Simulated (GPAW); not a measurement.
# Calculated records

### Core-hole calculation of the Ga K edge in zinc-blende (GaAs)₁₋ₓ(GaP)ₓ at x = 0.75

The cell holds 16 atoms: 8 Ga, 2 As and 6 P. Cell: a = 7.780 Å, b = 7.780 Å, c = 7.780 Å, α = 60.0°, β = 60.0°, γ = 60.0°. 16-atom zinc-blende cell, 6 of 8 As sites taken by P at random, lattice constants typed for the ends and interpolated (Vegard), atoms relaxed.

| Quantity | Value |
| --- | --- |
| method | X-ray absorption from dipole matrix elements to empty bands, plane-wave PAW LDA (and 2 further levels or steps) |
| program | GPAW 26.7.0 |
| settings of one run | absorber element Ga, edge K, core hole XCH, cutoff 400 eV, 3×3×3 k-mesh, smearing width 0.04 eV, charge keyword -1 e, hole distance 7.78 Å, k mesh spectrum 4×4×4, empty bands 171, core width tabulated 1.82 eV |
| cost | 4 runs, 4.6 min in all on 4 MPI ranks of AMD EPYC 7B13 (Zen 3), shared host (the runs of this entry) |
| absorber and edge | Ga K, atom 1 of the ground-state input (counted from 1) |
| surroundings | 3 P at 2.37 Å and 1 As at 2.42 Å (tetrahedral) |
| highest intensity below 24 eV | 4.0 eV above the zero, height 1.75 |

The Ga K edge of atom 1, with 3 P at 2.37 Å and 1 As at 2.42 Å (tetrahedral), has its highest intensity of the first 24 eV at 4.0 eV above the zero, 1.7 times the mean level of the first 20 eV (Gaussian full width 1.82 eV up to 4 eV, rising linearly to 3.5 eV at 25 eV). The script folds with a Gaussian, whereas the core hole's own line is a Lorentzian, so the onset is too steep and the first peak too high.

[Hosts, paths, dates, database ids (printed as entryN), source tags and the programs' standing remarks are cut or masked in the printed files.]

[Lists of maxima count a maximum above −3 eV only where it reaches 4 % of the highest in the window and stands out from its surroundings by 2 % of it (1.5 % where it reaches 55 %); shoulders and weaker maxima are passed over, and of the rest the first, up to two pre-edge ones and the few strongest are named.]
